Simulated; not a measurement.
# Simulated STM of Ni(100)-c(2x2)-N, hollow site, part 3 of 3

Wanted: filled- and empty-state images of Ni(100)-c(2x2)-N, hollow site.

Plane-wave DFT, PBE, built-in PAW (the session's first sound run).

So far, work function, upper face (eV): step 2 (relaxation) 5.13.

### 3. Band densities for the images (continued)

Level of this step: plane-wave DFT, PBE, built-in PAW; Tersoff-Hamann images.

Band density in the ca plane at fractional y = 0.000, with atoms of Ni and N within 0.2 Å of it.

Ten steps, logarithmic in the rise over the least value, from '0' (0.0 Å⁻³) to '9' (2.9 Å⁻³), each cell a mean:
```
00000000014774100001477410000000000000000000
00000011001331001100111100000000000000000000
00001234210000023320001110000000000000000000
00002478620000148741023332000000000000000000
00012589730000159841123442000000000000000000
00001356410000136630011221000000000000000000
00000122100110012210000000000000000000000000
00000000002553100000344300000000000000000000
00000000015885200001588410000000000000000000
```
Columns run along c (16.0 Å, from fractional 0.26 to 0.95 of the cell), rows up along a (3.5 Å). Atoms in or near the plane, at fractional coordinates: Ni at (0.37, 0.50), Ni at (0.44, 0.00), Ni at (0.52, 0.50), Ni at (0.60, 0.00), N at (0.62, 0.50).

By hand: a state at energy E under a flat barrier decays with κ = 0.512 √(barrier in eV) Å⁻¹. For the window at +0.1 V the mean barrier is 5.15 − (+0.05) = 5.10 eV, so κ = 1.16 Å⁻¹ for states at the zone centre; the fit gives 1.44 Å⁻¹. It is larger, as for states with momentum along the surface, which decay faster.

Over the biases and setpoints the corrugation runs from 0.15 to 0.82 Å.

### 4. The same run with other settings

A run with a changed input: it repeats the earlier run that gave the images with kpoints.mp_grid.grid from [18, 18, 1] to [4, 4, 1]; its output block differs too.

input.yaml

```yaml
crystal:
  lattice:
    - [3.52, 0.0, 0.0]
    - [0.0, 3.52, 0.0]
    - [0.0, 0.0, 23.2057429449]
  atoms:
    - { symbol: Ni, position: [0.0, 0.5, 0.366288639], spin: 0.7 }
    - { symbol: Ni, position: [0.5, 0.0, 0.366288639], spin: 0.7 }
    - { symbol: Ni, position: [0.0, 0.0, 0.4421319336], spin: 0.7 }
    - { symbol: Ni, position: [0.5, 0.5, 0.4421319336], spin: 0.7 }
    - { symbol: Ni, position: [0.0, 0.5, 0.5162981762], spin: 0.7 }
    - { symbol: Ni, position: [0.5, 0.0, 0.5187566907], spin: 0.7 }
    - { symbol: Ni, position: [0.0, 0.0, 0.5979040853], spin: 0.7 }
    - { symbol: Ni, position: [0.5, 0.5, 0.5979040853], spin: 0.7 }
    - { symbol: "N", position: [0.5, 0.0, 0.6184221219] }
magnetization:
  spin_polarized: true
kpoints:
  mp_grid: { grid: [4, 4, 1] }
hamiltonian:
  xc: pbe
scf:
  occupations: { method: fermi_dirac, width: 0.05 }
  convergence: { dr2_threshold: 1.0e-09 }
  n_extra_bands: 20
efield:
  axis: 3
  dipole_correction: true
  ramp_position: 0.97
  ramp_width: 0.06
output:
  band_densities: [{ e_range: [-0.5, 0] }, { e_range: [0, 0.5] }]
  write_potential: true
  write_density: true
  volumetric_format: npy
```

On the command line:

```
dft run input.yaml --threads 4 --pin off --max-ram 6144MiB --backend cpu --events-out ev --progress --plain --runs-dir out
```

Numbers of over 12 decimals in the logs are rounded to 6 here.

Log:

```text
[...]
Crystal: 9 atoms, lattice volume = 287.528 Å³
Basis set: ecut = 420 eV, 5601 PW (Γ)
Bands: 95, of which v1, the nominal top of the filled ones, is band 75 counted from 1 (74 counted from 0)
Symmetry: 8 space group operations
k-points: 6 of 16
[...]
Starting moments: Σ|m| = 5.6 μB on 8 of 9 sites
[...]
SCF iter   1: F=—  HF=-47092.545417 eV  |F-HF|=—  |Δ(HF+E_count)|=         —  Δρ=3.64e-2 (↑3.64e-2 ↓3.62e-2)  dr2=1.11e1  dr2_m=1.32e0  M=5.942 μB ∫|m|=6.230 μB  β_m=1.00  ethr=3.10e-3  p=0.000 e·Å  D=2.47e-6 V/Å  ΔV_dip=-0.00 eV  dr2_dipole=2.53e-1  V_vac-E_F(+/−)=7.08/7.08 eV  ⟨swp⟩=10.2  Hψ=5892  notcnv=0  defer=14
[...]
SCF iter  20: F=-47099.120399 eV  HF=-47099.120399 eV  |F-HF|=9.46e-10  |Δ(HF+E_count)|=  1.24e-10  Δρ=3.10e-7 (↑1.76e-7 ↓3.10e-7)  dr2=6.03e-10  dr2_m=2.77e-11  M=3.975 μB ∫|m|=4.705 μB  ethr=1.00e-12  p=-0.019 e·Å  D=-1.19e-2 V/Å  ΔV_dip=0.28 eV  dr2_dipole=4.77e-11  V_vac-E_F(+/−)=5.12/4.85 eV  ⟨swp⟩=11.7  Hψ=4629  notcnv=0
SCF 1 converged in 20 iterations: F = -47099.120399 eV  dr2 = 6.03e-10
[...]
SCF converged after 20 iterations
Magnetization: 3.9752 μB (76.4876 up, 72.5124 down)
Absolute magnetization: 4.7323 μB (∫|ρ↑−ρ↓|, with the PAW one-centre terms)
[...]
Per-site moments (μB) at R_I (Å): [(0.790737, 1.026719), (0.781609, 1.026719), (0.717553, 1.015431), (0.717553, 1.015431), (0.684448, 1.015431), (0.563299, 0.954034), (-0.022498, 0.752098), (-0.022498, 0.752098), (0.026449, 0.752098)]
Free energy (F): -47099.120399 eV
[...]
Internal energy: -47099.025290 eV  (E = F + TS)
E sigma→0 (E₀):  -47099.072844 eV
Entropy (-TS):   -0.095109 eV (-10.568 meV/atom)
Fermi energy:    2.442949 eV
Dipole field:    D = -0.011914 V/Å  (p = -0.018931 e·Å, saw-weighted, corrected)
Work function:   Φ+ = 5.1222 eV   Φ− = 4.8457 eV
[...]
--- Band table (eV; the first three rows and the last of 12) ---
  k-point 0 ↑: bands = [... 71 lower, 1.8818, 1.8974, 1.9017, 2.0661, 2.0999, 2.0999, 2.2051, 3.2473, ... 16 higher]
  k-point 1 ↑: bands = [... 71 lower, 1.6464, 1.7233, 1.7700, 1.8361, 1.8618, 2.4179, 2.7538, 3.5962, ... 16 higher]
  k-point 2 ↑: bands = [... 71 lower, 1.4425, 1.6788, 1.7620, 1.8195, 1.8668, 2.3766, 3.1528, 3.1683, ... 16 higher]
  k-point 5 ↓: bands = [... 71 lower, 2.5793, 2.5793, 2.5990, 2.7333, 2.7333, 3.0309, 3.0309, 3.1420, ... 16 higher]
--- Band densities, each state counted as filled ---
  window                                       electrons  max residual (eV)  cut levels
  e_range: [-0.5, 0]                 1.437500 + 5.312500             2.7e-6           0
  e_range: [0, 0.5]                  1.187500 + 4.125000             7.7e-6           0
```

It took 11 s on 4 threads of INTEL XEON PLATINUM 8581C at 2.30GHz (Emerald Rapids), shared host; peak memory 0.95 GiB.

```
                                                   quantity  this run  earlier run  difference
                             work function, upper face (eV)     5.122        5.145      -0.023
                             work function, lower face (eV)     4.846        4.883      -0.037
                              dipole along the normal (e·Å)  -0.01893     -0.01799     -9.4e-4
                                          total moment (μB)     3.975        3.993      -0.017
                             decay constant at -0.5 V (Å⁻¹)     1.483        1.476      0.0071
               corrugation at -0.5 V, setpoint from 3 Å (Å)    0.9018       0.8159       0.086
corrugation at -0.5 V, setpoint from 3 Å, polarised tip (Å)     1.034       0.8365        0.20
                             decay constant at +0.5 V (Å⁻¹)     1.465        1.454       0.011
               corrugation at +0.5 V, setpoint from 3 Å (Å)    0.5299       0.4926       0.037
```

What moves beyond 0.01 in its unit (for the dipole 0.5 % and 5e-5 e·Å, for corrugations under 0.1 Å a tenth of their size): corrugation at -0.5 V, setpoint from 3 Å, polarised tip (+0.198 Å), dipole along the normal (-0.000943 e·Å), corrugation at -0.5 V, setpoint from 3 Å (+0.086 Å), corrugation at +0.5 V, setpoint from 3 Å (+0.0372 Å) and work function, lower face (-0.0369 eV), among others.

The change shows in the results, which are not taken further.

### 5. A changed input: basis.xc_grid = 2

Another changed input: it repeats the earlier run that gave the images with basis.xc_grid to 2; its output block differs too.

input.yaml, as its differences from that of step 4:

```diff
@@ -18,3 +18,3 @@
 kpoints:
-  mp_grid: { grid: [4, 4, 1] }
+  mp_grid: { grid: [18, 18, 1] }
 hamiltonian:
@@ -35 +35,3 @@
   volumetric_format: npy
+basis:
+  xc_grid: 2
```

Log:

```text
[...]
Crystal: 9 atoms, lattice volume = 287.528 Å³
Basis set: ecut = 420 eV, 5601 PW (Γ), exchange–correlation on 48×48×320 points (8 copies of the dense FFT grid, shifted against one another)
Bands: 95, of which v1, the nominal top of the filled ones, is band 75 counted from 1 (74 counted from 0)
Symmetry: 8 space group operations
k-points: 55 of 324
[...]
Starting moments: Σ|m| = 5.6 μB on 8 of 9 sites
[...]
SCF iter   1: F=—  HF=-47092.620023 eV  |F-HF|=—  |Δ(HF+E_count)|=         —  Δρ=4.14e-2 (↑3.24e-2 ↓4.14e-2)  dr2=1.12e1  dr2_m=1.50e0  M=6.708 μB ∫|m|=6.972 μB  β_m=1.00  ethr=3.10e-3  p=0.000 e·Å  D=2.47e-6 V/Å  ΔV_dip=-0.00 eV  dr2_dipole=1.93e-1  V_vac-E_F(+/−)=7.08/7.08 eV  ⟨swp⟩=9.5  Hψ=52830  notcnv=0  defer=378
[...]
SCF iter  18: F=-47099.143465 eV  HF=-47099.143465 eV  |F-HF|=1.68e-9  |Δ(HF+E_count)|=   1.88e-9  Δρ=2.12e-7 (↑1.47e-7 ↓2.12e-7)  dr2=2.32e-10  dr2_m=2.83e-11  M=3.993 μB ∫|m|=4.643 μB  ethr=1.00e-12  p=-0.018 e·Å  D=-1.13e-2 V/Å  ΔV_dip=0.26 eV  dr2_dipole=1.06e-11  V_vac-E_F(+/−)=5.15/4.88 eV  ⟨swp⟩=12.6  Hψ=45900  notcnv=0
SCF 1 converged in 18 iterations: F = -47099.143465 eV  dr2 = 2.32e-10
[...]
SCF converged after 18 iterations
Magnetization: 3.9926 μB (76.4963 up, 72.5037 down)
Absolute magnetization: 4.6865 μB (∫|ρ↑−ρ↓|, with the PAW one-centre terms)
[...]
Per-site moments (μB) at R_I (Å): [(0.779911, 1.026719), (0.768319, 1.026719), (0.684276, 1.015431), (0.684276, 1.015431), (0.693015, 1.015431), (0.604038, 0.954034), (0.0027211, 0.752098), (0.0027211, 0.752098), (0.016738, 0.752098)]
Free energy (F): -47099.143465 eV
[...]
Internal energy: -47099.046716 eV  (E = F + TS)
E sigma→0 (E₀):  -47099.095090 eV
Entropy (-TS):   -0.096749 eV (-10.750 meV/atom)
Fermi energy:    2.412260 eV
Dipole field:    D = -0.011326 V/Å  (p = -0.017996 e·Å, saw-weighted, corrected)
Work function:   Φ+ = 5.1455 eV   Φ− = 4.8826 eV
[...]
--- Band table (eV; the first three rows and the last of 110) ---
  k-point 0 ↑: bands = [... 71 lower, 1.8556, 1.8591, 1.9629, 2.0442, 2.0578, 2.0578, 2.2057, 3.2395, ... 16 higher]
  k-point 1 ↑: bands = [... 71 lower, 1.8213, 1.8418, 1.9271, 2.0044, 2.0441, 2.1300, 2.2004, 3.3319, ... 16 higher]
  k-point 2 ↑: bands = [... 71 lower, 1.7933, 1.8296, 1.8554, 1.9353, 2.0365, 2.0803, 2.3202, 3.5586, ... 16 higher]
  k-point 54 ↓: bands = [... 71 lower, 2.5557, 2.5557, 2.5696, 2.7340, 2.7340, 3.0297, 3.0297, 3.1391, ... 16 higher]
--- Band densities, each state counted as filled ---
  window                                       electrons  max residual (eV)  cut levels
  e_range: [-0.5, 0]                 1.567901 + 5.824074             4.1e-6           0
  e_range: [0, 0.5]                  1.231481 + 4.419753             1.3e-4           0
```

The job ended after 1.7 min (4 threads; peak memory 3.1 GiB; 6.7 min of CPU time).

This step gave:

- dipole along the normal: -0.01800 e·Å
- decay constant at -0.5 V: 1.475 Å⁻¹
- decay constant at +0.5 V: 1.453 Å⁻¹
- step between the vacuum levels: 0.2629 eV

Tip height over the top atom over a1 and a2. Constant current at the density 1.125e-05 e/Å^3, sample bias -0.5 V.

Ten even steps from '0' (2.47 Å) to '9' (3.29 Å):
```
455667889999999998876655
445567788999999988776554
445567788999999988776554
444556778889998887765544
334456677888888877665443
233445667778887776654433
222344566777777766544322
112234455666666655443221
111223445556665554432211
000122344555555544322100
000112334445554443321100
000112234444444443221100
000112334445554443321100
000122344555555544322100
111223445556665554432211
112234455666666655443221
222344566777777766544322
233445667778887776654433
334456677888888877665443
444556778889998887765544
445567788999999988776554
445567788999999988776554
455667889999999998876655
455667889999999998876655
```
Columns: a1 from 0 to 0.958; rows upwards: a2 from 0 to 0.958.

Tip height over the top atom over a1 and a2. Constant current at the density 1.145e-05 e/Å^3, sample bias -0.5 V, tip polarisation 0.4 along the up spin.

Ten even steps from '_' (2.46 Å) to '@' (3.30 Å):
```
====++****##%%%%@@@@@@@@@@@@@@@@@@%%%%##****++==
====++++**####%%%%@@@@@@@@@@@@@@%%%%####**++++==
======++**####%%%%@@@@@@@@@@@@@@%%%%####**++====
--====++++**####%%%%%%@@@@@@%%%%%%####**++++====
----====++****####%%%%%%%%%%%%%%####****++====--
::----====++****######%%%%%%######****++====----
::::::--====++****##############****++====--::::
....::::--====++++**************++++====--::::..
__....::::--====++++++******++++++====--::::....
______..::::--======++++++++++======--::::..____
______....::----==================----::....____
________..::::----==============----::::..______
______....::----==================----::....____
______..::::--======++++++++++======--::::..____
__....::::--====++++++******++++++====--::::....
....::::--====++++**************++++====--::::..
::::::--====++****##############****++====--::::
::----====++****######%%%%%%######****++====----
----====++****####%%%%%%%%%%%%%%####****++====--
--====++++**####%%%%%%@@@@@@%%%%%%####**++++====
======++**####%%%%@@@@@@@@@@@@@@%%%%####**++====
====++++**####%%%%@@@@@@@@@@@@@@%%%%####**++++==
====++****##%%%%@@@@@@@@@@@@@@@@@@%%%%##****++==
====++****##%%%%@@@@@@@@@@@@@@@@@@%%%%##****++==
```
Columns: a1 from 0 to 0.958; rows upwards: a2 from 0 to 0.958.

Tip height over the top atom over a1 and a2. Constant current at the density 8.352e-06 e/Å^3, sample bias +0.5 V.

Values in Å, 12 rows by 16 columns, each cell a mean:
```
2.97 2.98 3.01 3.05 3.09 3.13 3.16 3.18 3.18 3.17 3.15 3.12 3.08 3.04 3.00 2.98
2.94 2.95 2.98 3.02 3.06 3.10 3.13 3.15 3.15 3.14 3.12 3.09 3.04 3.01 2.97 2.95
2.88 2.89 2.93 2.96 3.01 3.05 3.08 3.10 3.10 3.10 3.07 3.04 2.99 2.95 2.91 2.89
2.81 2.82 2.86 2.90 2.95 2.99 3.03 3.05 3.05 3.04 3.01 2.98 2.93 2.89 2.84 2.82
2.74 2.75 2.80 2.84 2.90 2.94 2.98 3.00 3.00 2.99 2.97 2.93 2.88 2.83 2.78 2.75
2.70 2.72 2.77 2.81 2.87 2.92 2.96 2.97 2.98 2.97 2.94 2.91 2.85 2.80 2.75 2.71
2.72 2.73 2.78 2.82 2.88 2.93 2.96 2.98 2.99 2.98 2.95 2.92 2.86 2.81 2.76 2.73
2.77 2.79 2.83 2.87 2.93 2.96 3.00 3.02 3.03 3.02 2.99 2.96 2.90 2.86 2.81 2.78
2.84 2.86 2.89 2.93 2.98 3.02 3.06 3.07 3.08 3.07 3.04 3.01 2.96 2.92 2.88 2.85
2.91 2.92 2.96 2.99 3.04 3.08 3.11 3.12 3.13 3.12 3.10 3.07 3.02 2.98 2.94 2.92
2.96 2.97 3.00 3.03 3.08 3.12 3.15 3.16 3.17 3.16 3.14 3.11 3.06 3.03 2.99 2.97
2.98 2.99 3.02 3.05 3.10 3.13 3.17 3.18 3.19 3.18 3.15 3.13 3.08 3.05 3.01 2.99
```
Columns: a1 from 0 to 0.958; rows upwards: a2 from 0 to 0.958.

Tip height over the top atom over a1 and a2. Constant current at the density 7.592e-06 e/Å^3, sample bias +0.5 V, tip polarisation 0.4 along the up spin.

Values in Å, 12 rows by 16 columns, each cell a mean:
```
2.97 2.98 3.01 3.05 3.09 3.13 3.16 3.17 3.18 3.17 3.15 3.12 3.07 3.04 3.00 2.98
2.94 2.95 2.98 3.01 3.06 3.10 3.13 3.14 3.15 3.14 3.12 3.09 3.04 3.01 2.97 2.95
2.88 2.89 2.93 2.96 3.01 3.05 3.08 3.10 3.10 3.09 3.07 3.04 2.99 2.95 2.91 2.89
2.81 2.83 2.86 2.90 2.95 2.99 3.03 3.04 3.05 3.04 3.01 2.98 2.93 2.89 2.85 2.82
2.75 2.77 2.81 2.85 2.90 2.94 2.98 3.00 3.00 2.99 2.97 2.93 2.88 2.84 2.79 2.76
2.72 2.73 2.78 2.82 2.88 2.92 2.96 2.98 2.98 2.97 2.94 2.91 2.86 2.81 2.76 2.73
2.73 2.74 2.79 2.83 2.89 2.93 2.97 2.98 2.99 2.98 2.95 2.92 2.86 2.82 2.77 2.74
2.78 2.79 2.83 2.87 2.93 2.96 3.00 3.02 3.02 3.02 2.99 2.96 2.91 2.86 2.81 2.79
2.85 2.86 2.90 2.93 2.98 3.02 3.05 3.07 3.08 3.07 3.04 3.01 2.96 2.92 2.88 2.86
2.91 2.93 2.96 2.99 3.04 3.07 3.11 3.12 3.13 3.12 3.09 3.06 3.02 2.98 2.94 2.92
2.96 2.97 3.00 3.03 3.08 3.11 3.15 3.16 3.17 3.16 3.13 3.10 3.06 3.02 2.99 2.97
2.98 2.99 3.02 3.05 3.10 3.13 3.16 3.18 3.18 3.18 3.15 3.12 3.08 3.04 3.01 2.99
```
Columns: a1 from 0 to 0.958; rows upwards: a2 from 0 to 0.958.

```
                                                   quantity  this run  earlier run  difference
                             work function, upper face (eV)     5.145        5.145      1.1e-4
                             work function, lower face (eV)     4.883        4.883     -1.7e-5
                              dipole along the normal (e·Å)  -0.01800     -0.01799     -9.0e-6
                                          total moment (μB)     3.993        3.993     -3.8e-6
                             decay constant at -0.5 V (Å⁻¹)     1.475        1.476     -7.4e-4
               corrugation at -0.5 V, setpoint from 3 Å (Å)    0.8152       0.8159     -6.7e-4
corrugation at -0.5 V, setpoint from 3 Å, polarised tip (Å)    0.8359       0.8365     -6.0e-4
                             decay constant at +0.5 V (Å⁻¹)     1.453        1.454     -7.9e-4
               corrugation at +0.5 V, setpoint from 3 Å (Å)    0.4914       0.4926     -0.0013
```

Nothing in the table moves by 0.01 in its unit (for the dipole 0.5 % and 5e-5 e·Å). The run took 18 SCF cycles against 19.

### 6. Summary of results

- work function: 5.15 eV
- filled states, sample bias -0.1 V, setpoint the mean density at 3 Å: corrugation 0.50 Å, highest over N
- filled states, sample bias -0.1 V, setpoint the mean density at 5 Å: corrugation 0.22 Å, highest over N
- filled states, sample bias -0.5 V, setpoint the mean density at 3 Å: corrugation 0.82 Å, highest over N
- filled states, sample bias -0.5 V, setpoint the mean density at 5 Å: corrugation 0.47 Å, highest over N
- filled states, sample bias -1 V, setpoint the mean density at 3 Å: corrugation 0.49 Å, highest over N
- filled states, sample bias -1 V, setpoint the mean density at 5 Å: corrugation 0.24 Å, highest over N
- empty states, sample bias +0.1 V, setpoint the mean density at 3 Å: corrugation 0.80 Å, highest over N
- empty states, sample bias +0.1 V, setpoint the mean density at 5 Å: corrugation 0.49 Å, highest over N
- empty states, sample bias +0.5 V, setpoint the mean density at 3 Å: corrugation 0.49 Å, highest over N
- empty states, sample bias +0.5 V, setpoint the mean density at 5 Å: corrugation 0.30 Å, highest over N
- empty states, sample bias +1 V, setpoint the mean density at 3 Å: corrugation 0.38 Å, highest over N
- empty states, sample bias +1 V, setpoint the mean density at 5 Å: corrugation 0.15 Å, highest over N

In words: The bright spots lie over N in the filled states and over N in the empty states, with corrugations from 0.15 to 0.82 Å. Between 3 and 5 Å the density falls as exp(−2κz) with κ from 1.43 to 1.49 Å⁻¹, so the current drops by a factor of 18 to 20 per ångström. A spin-polarised tip changes the corrugation; over all biases run the largest change is from 0.49 to 0.54 Å. Windows of 0.1 eV or less hold few states of the mesh, so their images are sensitive to sampling. The Tersoff-Hamann model takes an s-wave tip and leaves out forces between tip and sample. The in-plane cell was held at the value typed in, not relaxed. The magnetic order is the one reached from the typed start; other orders were not compared.

[Logs are printed without paths, hosts, clocks, repeated set-up lines and the standing remarks that a program may print on its own settings, such as how far it seeks lower states.]

[Hosts, paths, dates, database ids (printed as entryN), source tags and the programs' standing remarks are cut or masked in the printed files.]
